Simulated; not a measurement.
# B on Cu(100): change of the work function, part 3 of 4

Wanted: Δφ(θ) for B/Cu(100), starting from the hollow site.

Plane-wave DFT, PBE, built-in PAW.

So far, work function, upper face (eV): step 2 (the clean slab) 4.57; step 3 (37 atoms, coverage 0.111 ML, cell 3x3) 4.83.

## 4. The covered slab, k-mesh 6×6×1, coverage 0.25 ML

System of this step: Cu16B (B/Cu(100)). The cell holds 17 atoms: 16 Cu and 1 B. Its edges and angles: a = 5.105 Å, b = 5.105 Å, c = 24.719 Å, α = 90.0°, β = 90.0°, γ = 90.0°. Vacuum lies along c.

Another coverage, to see how the dipoles act on each other as their distance changes.

Contents of input.yaml:

```yaml
crystal:
  lattice:
    - [5.1053109602, 0.0, 0.0]
    - [0.0, 5.1053109602, 0.0]
    - [0.0, 0.0, 24.7186270324]
  atoms:
    - { symbol: Cu, position: [0.25, 0.25, 0.3640978922] }
    - { symbol: Cu, position: [0.0, 0.0, 0.4371197472] }
    - { symbol: Cu, position: [0.25, 0.25, 0.5114090651] }
    - { symbol: Cu, position: [0.0, 0.0, 0.583283589] }
    - { symbol: Cu, position: [0.25, 0.75, 0.3640978922] }
    - { symbol: Cu, position: [0.0, 0.5, 0.4371197472] }
    - { symbol: Cu, position: [0.25, 0.75, 0.5114090651] }
    - { symbol: Cu, position: [0.0, 0.5, 0.583283589] }
    - { symbol: Cu, position: [0.75, 0.25, 0.3640978922] }
    - { symbol: Cu, position: [0.5, 0.0, 0.4371197472] }
    - { symbol: Cu, position: [0.75, 0.25, 0.5114090651] }
    - { symbol: Cu, position: [0.5, 0.0, 0.583283589] }
    - { symbol: Cu, position: [0.75, 0.75, 0.3640978922] }
    - { symbol: Cu, position: [0.5, 0.5, 0.4371197472] }
    - { symbol: Cu, position: [0.75, 0.75, 0.5114090651] }
    - { symbol: Cu, position: [0.5, 0.5, 0.583283589] }
    - { symbol: B, position: [0.25, 0.25, 0.6359021078] }
kpoints:
  mp_grid: { grid: [6, 6, 1] }
hamiltonian:
  xc: pbe
scf:
  occupations: { method: fermi_dirac, width: 0.1 }
  convergence: { dr2_threshold: 1.0e-08 }
efield:
  axis: 3
  dipole_correction: true
  ramp_position: 0.97
  ramp_width: 0.06
relax:
  f_tol: 0.02
  max_steps: 60
  constraints: [{ sites: [0, 1, 4, 5, 8, 9, 12, 13] }]
output:
  dos: { projected: true, e_range: [-8, 4] }
  write_potential: true
  write_density: true
  volumetric_format: npy
  elf: true
```

On the command line:

```
> dft run input.yaml --threads 4 --pin off --max-ram 16384MiB --backend cpu --events-out ev --progress --plain --runs-dir out
```

Numbers of over 12 decimals in the logs are rounded to 6 here.

The log of the run:

```text
[...]
Crystal: 17 atoms, lattice volume = 644.271 Å³
Basis set: ecut = 420 eV, 12595 PW (Γ), exchange–correlation on 72×72×360 points (8 copies of the dense FFT grid, shifted against one another)
Bands: 185, of which v1, the nominal top of the filled ones, is band 154 counted from 1 (153 counted from 0)
Symmetry: 8 space group operations
[...]
k-points: 10 of 36
[...]
SCF iter   1: F=—  HF=-106152.005151 eV  |F-HF|=—  |Δ(HF+E_count)|=         —  Δρ=2.51e-3  dr2=7.68e-2  ethr=1.77e-3  p=-0.097 e·Å  D=-2.73e-2 V/Å  ΔV_dip=0.67 eV  dr2_dipole=1.09e-3  V_vac-E_F(+/−)=5.16/4.48 eV  ⟨swp⟩=9.1  Hψ=8456  notcnv=0  defer=116
[...]
SCF iter  12: F=-106152.026642 eV  HF=-106152.026642 eV  |F-HF|=7.28e-8  |Δ(HF+E_count)|=   1.85e-7  Δρ=1.10e-6  dr2=7.05e-9  ethr=3.26e-12  p=-0.108 e·Å  D=-3.03e-2 V/Å  ΔV_dip=0.75 eV  dr2_dipole=3.14e-10  V_vac-E_F(+/−)=5.29/4.54 eV  ⟨swp⟩=17.5  Hψ=15047  notcnv=0
SCF 1 converged in 12 iterations: F = -106152.026642 eV  dr2 = 7.05e-9
[...]
relax step   1: F+E_penalty+E_count = -106152.02664232 eV  Δ(F+E_penalty+E_count) = +0.000e0 eV  max|allowed force component| = 2.501e0 eV/Å  Δτ_max = 0.0000 Å  (12 SCF iters, accepted)
[...]
SCF iter  12: F=-106152.482823 eV  HF=-106152.482823 eV  |F-HF|=1.36e-7  |Δ(HF+E_count)|=   2.02e-7  Δρ=1.05e-6  dr2=8.34e-9  ethr=3.26e-12  p=-0.098 e·Å  D=-2.76e-2 V/Å  ΔV_dip=0.68 eV  dr2_dipole=1.90e-9  V_vac-E_F(+/−)=5.24/4.56 eV  ⟨swp⟩=15.9  Hψ=13924  notcnv=0
SCF 2 converged in 12 iterations: F = -106152.482823 eV  dr2 = 8.34e-9
relax step   2: F+E_penalty+E_count = -106152.48282268 eV  Δ(F+E_penalty+E_count) = -4.562e-1 eV  max|allowed force component| = 1.940e0 eV/Å  Δτ_max = 0.1856 Å  (12 SCF iters, accepted)
SCF iter   1: F=—  HF=-106152.908061 eV  |F-HF|=—  |Δ(HF+E_count)|=         —  Δρ=5.90e-3  dr2=3.11e-1  ethr=1.08e-3  p=-0.098 e·Å  D=-2.76e-2 V/Å  ΔV_dip=0.68 eV  dr2_dipole=1.08e-2  V_vac-E_F(+/−)=5.26/4.58 eV  ⟨swp⟩=4.4  Hψ=3897  notcnv=0  defer=183
[...]
SCF iter  14: F=-106152.839570 eV  HF=-106152.839570 eV  |F-HF|=6.11e-10  |Δ(HF+E_count)|=   4.57e-8  Δρ=8.48e-7  dr2=4.40e-9  ethr=3.26e-12  p=-0.087 e·Å  D=-2.46e-2 V/Å  ΔV_dip=0.61 eV  dr2_dipole=7.15e-10  V_vac-E_F(+/−)=5.18/4.57 eV  ⟨swp⟩=13.7  Hψ=12792  notcnv=0
SCF 3 converged in 14 iterations: F = -106152.839570 eV  dr2 = 4.40e-9
relax step   3: F+E_penalty+E_count = -106152.83956950 eV  Δ(F+E_penalty+E_count) = -3.567e-1 eV  max|allowed force component| = 8.708e-1 eV/Å  Δτ_max = 0.1949 Å  (14 SCF iters, accepted)
[...]
relax step   4: F+E_penalty+E_count = -106152.98796202 eV  Δ(F+E_penalty+E_count) = -1.484e-1 eV  max|allowed force component| = 3.551e-1 eV/Å  Δτ_max = 0.1948 Å  (13 SCF iters, accepted)
[...]
relax step   5: F+E_penalty+E_count = -106153.05550256 eV  Δ(F+E_penalty+E_count) = -6.754e-2 eV  max|allowed force component| = 1.889e-1 eV/Å  Δτ_max = 0.1982 Å  (13 SCF iters, accepted)
[...]
relax step   6: F+E_penalty+E_count = -106153.06295239 eV  Δ(F+E_penalty+E_count) = -7.450e-3 eV  max|allowed force component| = 4.780e-2 eV/Å  Δτ_max = 0.0578 Å  (11 SCF iters, accepted)
SCF iter   1: F=—  HF=-106153.064059 eV  |F-HF|=—  |Δ(HF+E_count)|=         —  Δρ=6.51e-4  dr2=1.19e-3  ethr=3.82e-6  p=-0.077 e·Å  D=-2.18e-2 V/Å  ΔV_dip=0.54 eV  dr2_dipole=1.30e-5  V_vac-E_F(+/−)=5.11/4.57 eV  ⟨swp⟩=2.8  Hψ=3470  notcnv=0  defer=183
[...]
SCF iter   9: F=-106153.063626 eV  HF=-106153.063626 eV  |F-HF|=1.84e-8  |Δ(HF+E_count)|=   2.34e-7  Δρ=8.73e-7  dr2=5.74e-9  ethr=3.26e-12  p=-0.077 e·Å  D=-2.18e-2 V/Å  ΔV_dip=0.54 eV  dr2_dipole=2.22e-10  V_vac-E_F(+/−)=5.11/4.57 eV  ⟨swp⟩=10.4  Hψ=13593  notcnv=0
SCF 7 converged in 9 iterations: F = -106153.063626 eV  dr2 = 5.74e-9
relax step   7: F+E_penalty+E_count = -106153.06362552 eV  Δ(F+E_penalty+E_count) = -6.731e-4 eV  max|allowed force component| = 3.834e-3 eV/Å  Δτ_max = 0.0078 Å  (9 SCF iters, accepted)
[...]
SCF converged after 9 iterations
Free energy (F): -106153.063626 eV
[...]
Internal energy: -106152.834632 eV  (E = F + TS)
E sigma→0 (E₀):  -106152.949129 eV
Entropy (-TS):   -0.228993 eV (-13.470 meV/atom)
Fermi energy:    1.682923 eV
Dipole field:    D = -0.021770 V/Å  (p = -0.077510 e·Å, saw-weighted, corrected)
Work function:   Φ+ = 5.1124 eV   Φ− = 4.5743 eV
[...]
--- Forces (eV/Å), atoms counted from 1 ---
  atom   1  Cu    -0.00000000     0.00000000     0.09911500
  atom   2  Cu     0.00584435     0.00584435    -0.10821362
  atom   3  Cu    -0.00000000     0.00000000     0.00383427
  atom   4  Cu    -0.00256309    -0.00256309    -0.00131974
  atom   5  Cu     0.00000000     0.00000000     0.12458089
  atom   6  Cu     0.00584435    -0.00584435    -0.10821362
  atom   7  Cu    -0.00000000     0.00000000     0.00084780
  atom   8  Cu    -0.00256309     0.00256309    -0.00131974
  atom   9  Cu    -0.00000000     0.00000000     0.12458089
  atom  10  Cu    -0.00584435     0.00584435    -0.10821362
  atom  11  Cu    -0.00000000     0.00000000     0.00084780
  atom  12  Cu     0.00256309    -0.00256309    -0.00131974
  atom  13  Cu     0.00000000     0.00000000     0.08754965
  atom  14  Cu    -0.00584435    -0.00584435    -0.10821362
  atom  15  Cu     0.00000000     0.00000000    -0.00286440
  atom  16  Cu     0.00256309     0.00256309    -0.00131974
  atom  17  B      0.00000000     0.00000000    -0.00034622
  max |Σ_I F_I| component: 1.22e-5 eV/Å
--- Band table (eV; the first three rows and the last of 10) ---
  k-point 0: bands = [... 150 lower, 0.9820, 1.3692, 1.4488, 1.5976, 1.6835, 1.6835, 2.2360, 2.2918, ... 27 higher]
  k-point 1: bands = [... 150 lower, 1.0665, 1.1862, 1.5558, 1.6048, 1.9240, 2.3842, 2.5287, 2.5560, ... 27 higher]
  k-point 2: bands = [... 150 lower, 1.0977, 1.4799, 1.5961, 2.0603, 2.2963, 2.4568, 2.7361, 3.0638, ... 27 higher]
  k-point 9: bands = [... 150 lower, 0.3042, 0.4361, 1.3007, 1.6192, 1.6192, 1.8263, 2.8076, 3.9559, ... 27 higher]
--- Relaxed structure (7 steps of the walk, 7 accepted, 0 SCFs on fresh bases) ---
  F+E_penalty+E_count = -106153.06362552 eV   max|allowed force component| = 3.834e-3 eV/Å
  atoms:
    - { symbol: Cu, position: [0.25, 0.25, 0.364098] }
    - { symbol: Cu, position: [0.0, 0.0, 0.437120] }
    - { symbol: Cu, position: [0.25, 0.25, 0.512371] }
    - { symbol: Cu, position: [-0.012853, -0.012853, 0.586545] }
    - { symbol: Cu, position: [0.25, 0.750000, 0.364098] }
    - { symbol: Cu, position: [0.0, 0.5, 0.437120] }
    - { symbol: Cu, position: [0.25, 0.750000, 0.510923] }
    - { symbol: Cu, position: [-0.012853, 0.512853, 0.586545] }
    - { symbol: Cu, position: [0.750000, 0.25, 0.364098] }
    - { symbol: Cu, position: [0.5, 0.0, 0.437120] }
    - { symbol: Cu, position: [0.750000, 0.25, 0.510923] }
    - { symbol: Cu, position: [0.512853, -0.012853, 0.586545] }
    - { symbol: Cu, position: [0.750000, 0.750000, 0.364098] }
    - { symbol: Cu, position: [0.5, 0.5, 0.437120] }
    - { symbol: Cu, position: [0.750000, 0.750000, 0.511296] }
    - { symbol: Cu, position: [0.512853, 0.512853, 0.586545] }
    - { symbol: B, position: [0.25, 0.25, 0.602349] }
```

Wall time 5.6 min (4 threads of Arm Neoverse V2, shared host); peak memory 3.1 GiB; 22 min of CPU time.

Step by step:

```csv
step,energy less that of the first step (eV),largest force component (eV/Å)
1,0.0000,2.5010
2,-0.4562,1.9402
3,-0.8129,0.8708
4,-0.9613,0.3551
5,-1.0289,0.1889
6,-1.0363,0.0478
7,-1.0370,0.0038
```

The run keeps the 8 symmetry operations that it works with, so distortions that break them were not tested.

The atoms that moved most (Å):

```csv
atom,dx,dy,dz,length
B17,0.000,0.000,-0.829,0.829
Cu4,-0.066,-0.066,0.081,0.123
Cu12,0.066,-0.066,0.081,0.123
Cu8,-0.066,0.066,0.081,0.123
Cu16,0.066,0.066,0.081,0.123
Cu3,0.000,0.000,0.024,0.024
Cu7,0.000,0.000,-0.012,0.012
Cu11,0.000,0.000,-0.012,0.012
```

The relaxed structure:

```
Cu B
1.0
     5.10531    0.00000    0.00000
     0.00000    5.10531    0.00000
     0.00000    0.00000   24.71863
Cu B
16 1
Cartesian
  1.2763 1.2763 9.0000
  0.0000 0.0000 10.8050
  1.2763 1.2763 12.6651
  -0.0656 -0.0656 14.4986
  1.2763 3.8290 9.0000
  0.0000 2.5527 10.8050
  1.2763 3.8290 12.6293
  -0.0656 2.6183 14.4986
  3.8290 1.2763 9.0000
  2.5527 0.0000 10.8050
  3.8290 1.2763 12.6293
  2.6183 -0.0656 14.4986
  3.8290 3.8290 9.0000
  2.5527 2.5527 10.8050
  3.8290 3.8290 12.6385
  2.6183 2.6183 14.4986
  1.2763 1.2763 14.8893
```

This step gave:

```yaml
energy_at_zero_smearing: -106152.9491 eV
work_function_upper_face: 5.112 eV
work_function_lower_face: 4.574 eV
dipole_along_the_normal: -0.07751 e·Å
step_between_the_vacuum_levels: 0.5381 eV
```

The density of states has structure finer than the step of the table below, so its rows give means over 0.25 eV, whole bins alone (the curve runs from -8 to 1.98 eV). Peaks (eV: height): -3.790: 75.0, -2.620: 131, -2.380: 80.6, -2.200: 79.9, -1.950: 77.4, -1.740: 85.8, -1.530: 73.5.

The density of states by energy, zero at the Fermi level; means over each step:

energy (eV), density of states (states/eV a cell) and a bar:
```
    -7.75          2 
    -7.50          2 #
    -7.25          1 
    -7.00          1 
    -6.75          2 
    -6.50          3 #
    -6.25          4 #
    -6.00          3 #
    -5.75          3 #
    -5.50          6 ##
    -5.25          6 ##
    -5.00          9 ###
    -4.75         14 ######
    -4.50         17 #######
    -4.25         26 ###########
    -4.00         36 ###############
    -3.75         39 #################
    -3.50         36 ###############
    -3.25         47 ####################
    -3.00         53 #######################
    -2.75         59 #########################
    -2.50         59 #########################
    -2.25         61 ##########################
    -2.00         60 ##########################
    -1.75         70 ##############################
    -1.50         46 ####################
    -1.25         11 ####
    -1.00          9 ###
    -0.75          7 ###
    -0.50          6 ##
    -0.25          6 ##
     0.00          7 ##
     0.25          5 ##
     0.50          5 ##
     0.75          6 ##
     1.00          5 ##
     1.25          5 ##
     1.50          6 ##
     1.75          5 ##
```

Projected DOS per atom over height of the atomic layer and energy from the Fermi level. Layers: Cu4 Cu4 Cu4 Cu4B from below.

Ten even steps from '_' (0.05 states/eV) to '@' (5.61 states/eV), each cell a mean:
```
________
________
________
________
________
________
________
**--::__
@@**%%--
%%++++++
++++****
--==++==
::==--==
..==--::
__::....
______..
________
________
________
________
________
________
```
Columns: height of the atomic layer (Å) from 9 to 14.6; rows upwards: energy from the Fermi level (eV) from -7.96 to 1.95.

Valence density in the ca plane at fractional y = 0.250, with atoms of Cu and B within 0.2 Å of it. It is the smooth field of the valence electrons, not physical close to the nuclei.

Ten steps, logarithmic in the rise over the least value, from '0' (0 e/Å³) to '9' (38 e/Å³), each cell a mean:
```
00000111111111111110011000000000000000000000
00001254210000124421000000000000000000000000
00001598510000259851000000000000000000000000
00002699620000269962000000000000000000000000
00001477410000147741000000000000000000000000
00000122110110112211000000000000000000000000
00000011101111011110011100000000000000000000
00000111111110111111111110000000000000000000
00001254210000124531112210000000000000000000
00001598510000158952112111000000000000000000
00002699620000259962111111000000000000000000
00001477410000137741112211000000000000000000
00000122110100112211111110000000000000000000
00000011101111011110111100000000000000000000
```
Columns run along c (16.0 Å, from fractional 0.27 to 0.92 of the cell), rows up along a (5.1 Å). Atoms in or near the plane, at fractional coordinates: Cu at (0.36, 0.25), Cu at (0.51, 0.25), Cu at (0.36, 0.75), Cu at (0.51, 0.75), B at (0.60, 0.25).

Electrostatic potential energy in the ca plane at fractional y = 0.250, with atoms of Cu and B within 0.2 Å of it. With pseudopotentials it is smooth inside the atoms' cores, unlike the true potential.

Values in eV, 8 rows by 16 columns, each cell a mean:
```
  6   2 -12   1   2  -3  -9   3   4   6   7   7   7   7   7   7
  6  -6 -48  -9   4 -24 -41   2   5   6   7   7   7   7   7   7
  6  -4 -41  -6   4 -19 -34   2   5   6   7   7   7   7   7   7
  6   4  -3   2   2   1  -2   3   3   6   7   7   7   7   7   7
  6   2 -12   1   2  -3 -10   1  -4   5   7   7   7   7   7   7
  6  -7 -48  -9   4 -23 -43  -7 -42   0   7   7   7   7   7   7
  6  -4 -41  -6   4 -18 -36  -4 -31   2   7   7   7   7   7   7
  6   4  -3   2   2   1  -2   2   0   5   7   7   7   7   7   7
```
Columns run along c (16.0 Å, from fractional 0.27 to 0.92 of the cell; values clipped at the 3rd and 97th percentile), rows up along a (5.1 Å). Atoms in or near the plane, at fractional coordinates: Cu at (0.36, 0.25), Cu at (0.51, 0.25), Cu at (0.36, 0.75), Cu at (0.51, 0.75), B at (0.60, 0.25).

ELF in the ca plane at fractional y = 0.250, with atoms of Cu and B within 0.2 Å of it. It is the smooth field of the valence electrons, not physical close to the nuclei.

Values, 8 rows by 16 columns, each cell a mean:
```
0.07 0.17 0.19 0.23 0.24 0.22 0.19 0.23 0.27 0.20 0.04 0.00 0.00 0.00 0.00 0.00
0.07 0.16 0.54 0.20 0.23 0.28 0.46 0.20 0.21 0.10 0.02 0.00 0.00 0.00 0.00 0.00
0.07 0.16 0.40 0.20 0.24 0.24 0.35 0.21 0.22 0.12 0.02 0.00 0.00 0.00 0.00 0.00
0.07 0.19 0.20 0.25 0.23 0.24 0.20 0.25 0.33 0.26 0.05 0.00 0.00 0.00 0.00 0.00
0.07 0.17 0.19 0.23 0.23 0.22 0.19 0.36 0.65 0.52 0.11 0.01 0.00 0.00 0.00 0.00
0.07 0.16 0.54 0.20 0.23 0.26 0.47 0.37 0.26 0.56 0.14 0.01 0.00 0.00 0.00 0.00
0.07 0.16 0.40 0.20 0.23 0.23 0.36 0.39 0.45 0.57 0.13 0.01 0.00 0.00 0.00 0.00
0.07 0.19 0.20 0.25 0.23 0.24 0.20 0.32 0.57 0.45 0.09 0.01 0.00 0.00 0.00 0.00
```
Columns run along c (16.0 Å, from fractional 0.27 to 0.92 of the cell), rows up along a (5.1 Å). Atoms in or near the plane, at fractional coordinates: Cu at (0.36, 0.25), Cu at (0.51, 0.25), Cu at (0.36, 0.75), Cu at (0.51, 0.75), B at (0.60, 0.25).

The relaxation took 7 steps and lowered the energy by 1.0 eV; the largest force on the free atoms ends at 0.0038 eV/Å.

By hand: a sheet of dipoles makes a step −p/(ε₀A) in the electron's potential. With e/ε₀ = 180.95 V·Å, p = -0.07751 e·Å and A = 26.06 Å², that is −180.95 × (-0.07751) / 26.06 = +0.538 eV, and the two vacuum levels of the run differ by +0.538 eV.

The covered face has 5.11 eV, +0.54 eV against the clean one; the bare back face has moved by -0.01 eV, a measure of how thin the slab is.

## 5. The covered slab, k-mesh 6×6×1, coverage 0.5 ML

System of this step: Cu8B (B/Cu(100)). The cell holds 18 atoms: 16 Cu and 2 B. Its edges and angles: a = 5.105 Å, b = 5.105 Å, c = 24.719 Å, α = 90.0°, β = 90.0°, γ = 90.0°. Vacuum lies along c.

Another coverage, to see how the dipoles act on each other as their distance changes.

Edit input.yaml of step 4 so:

```diff
@@ -23,2 +23,3 @@
     - { symbol: B, position: [0.25, 0.25, 0.6359021078] }
+    - { symbol: B, position: [0.75, 0.75, 0.6359021078] }
 kpoints:
```

The log of the run:

```text
[...]
Crystal: 18 atoms, lattice volume = 644.271 Å³
Basis set: ecut = 420 eV, 12595 PW (Γ), exchange–correlation on 72×72×360 points (8 copies of the dense FFT grid, shifted against one another)
Bands: 186, of which v1, the nominal top of the filled ones, is band 155 counted from 1 (154 counted from 0)
Symmetry: 16 space group operations
[...]
- { symbol: Cu, position: [0, 0.5, 0.587206] }
[...]
- { symbol: Cu, position: [0.750000, 0.750000, 0.364098] }
    - { symbol: Cu, position: [0.5, 0.5, 0.437120] }
    - { symbol: Cu, position: [0.750000, 0.750000, 0.511852] }
    - { symbol: Cu, position: [0.5, 0.5, 0.587206] }
    - { symbol: B, position: [0.25, 0.25, 0.617495] }
    - { symbol: B, position: [0.750000, 0.750000, 0.617495] }
[key lines of the parts left out:]
SCF converged after 7 iterations
Free energy (F): -106307.244589 eV
Fermi energy:    1.817050 eV
Dipole field:    D = -0.030019 V/Å  (p = -0.106883 e·Å, saw-weighted, corrected)
Work function:   Φ+ = 5.2762 eV   Φ− = 4.5341 eV
```

It took 4.6 min on 4 threads; peak memory 3.1 GiB.

The steps of the relaxation:

```csv
step,energy less that of the first step (eV),largest force component (eV/Å)
1,0.0000,2.3118
2,-0.7730,1.8201
3,-1.4608,0.4735
4,-1.5014,0.1635
5,-1.5092,0.0244
6,-1.5093,0.0058
```

Forces are held to the 16 operations that the run works with; a distortion that breaks them can't arise in this run.

The atoms that moved most (Å):

```csv
atom,dx,dy,dz,length
B18,0.000,0.000,-0.455,0.455
B17,0.000,0.000,-0.455,0.455
Cu4,0.000,0.000,0.097,0.097
Cu8,0.000,0.000,0.097,0.097
Cu16,0.000,0.000,0.097,0.097
Cu12,0.000,0.000,0.097,0.097
Cu7,0.000,0.000,-0.017,0.017
Cu11,0.000,0.000,-0.017,0.017
```

The relaxed structure:

```cif
data_structure
_symmetry_space_group_name_H-M 'P 1'
_symmetry_Int_Tables_number 1
_cell_length_a 5.1053
_cell_length_b 5.1053
_cell_length_c 24.7186
_cell_angle_alpha 90.000
_cell_angle_beta 90.000
_cell_angle_gamma 90.000
_cell_volume 644.27
loop_
_atom_site_label
_atom_site_type_symbol
_atom_site_fract_x
_atom_site_fract_y
_atom_site_fract_z
_atom_site_occupancy
Cu1 Cu 0.25000 0.25000 0.36410 1
Cu2 Cu 0.00000 0.00000 0.43712 1
Cu3 Cu 0.25000 0.25000 0.51185 1
Cu4 Cu 0.00000 0.00000 0.58721 1
Cu5 Cu 0.25000 0.75000 0.36410 1
Cu6 Cu 0.00000 0.50000 0.43712 1
Cu7 Cu 0.25000 0.75000 0.51071 1
Cu8 Cu 0.00000 0.50000 0.58721 1
Cu9 Cu 0.75000 0.25000 0.36410 1
Cu10 Cu 0.50000 0.00000 0.43712 1
Cu11 Cu 0.75000 0.25000 0.51071 1
Cu12 Cu 0.50000 0.00000 0.58721 1
Cu13 Cu 0.75000 0.75000 0.36410 1
Cu14 Cu 0.50000 0.50000 0.43712 1
Cu15 Cu 0.75000 0.75000 0.51185 1
Cu16 Cu 0.50000 0.50000 0.58721 1
B17 B 0.25000 0.25000 0.61749 1
B18 B 0.75000 0.75000 0.61749 1
```

[end of part 3 of 4]

[Logs are printed without paths, hosts, clocks, repeated set-up lines and the standing remarks that a program may print on its own settings, such as how far it seeks lower states.]

[Hosts, paths, dates, database ids (printed as entryN), source tags and the programs' standing remarks are cut or masked in the printed files.]

[Maps of the electrostatic potential energy from the program leave out the sawtooth potential of an applied field or a dipole correction, so their vacuum need not be flat; planar profiles and work functions include it.]
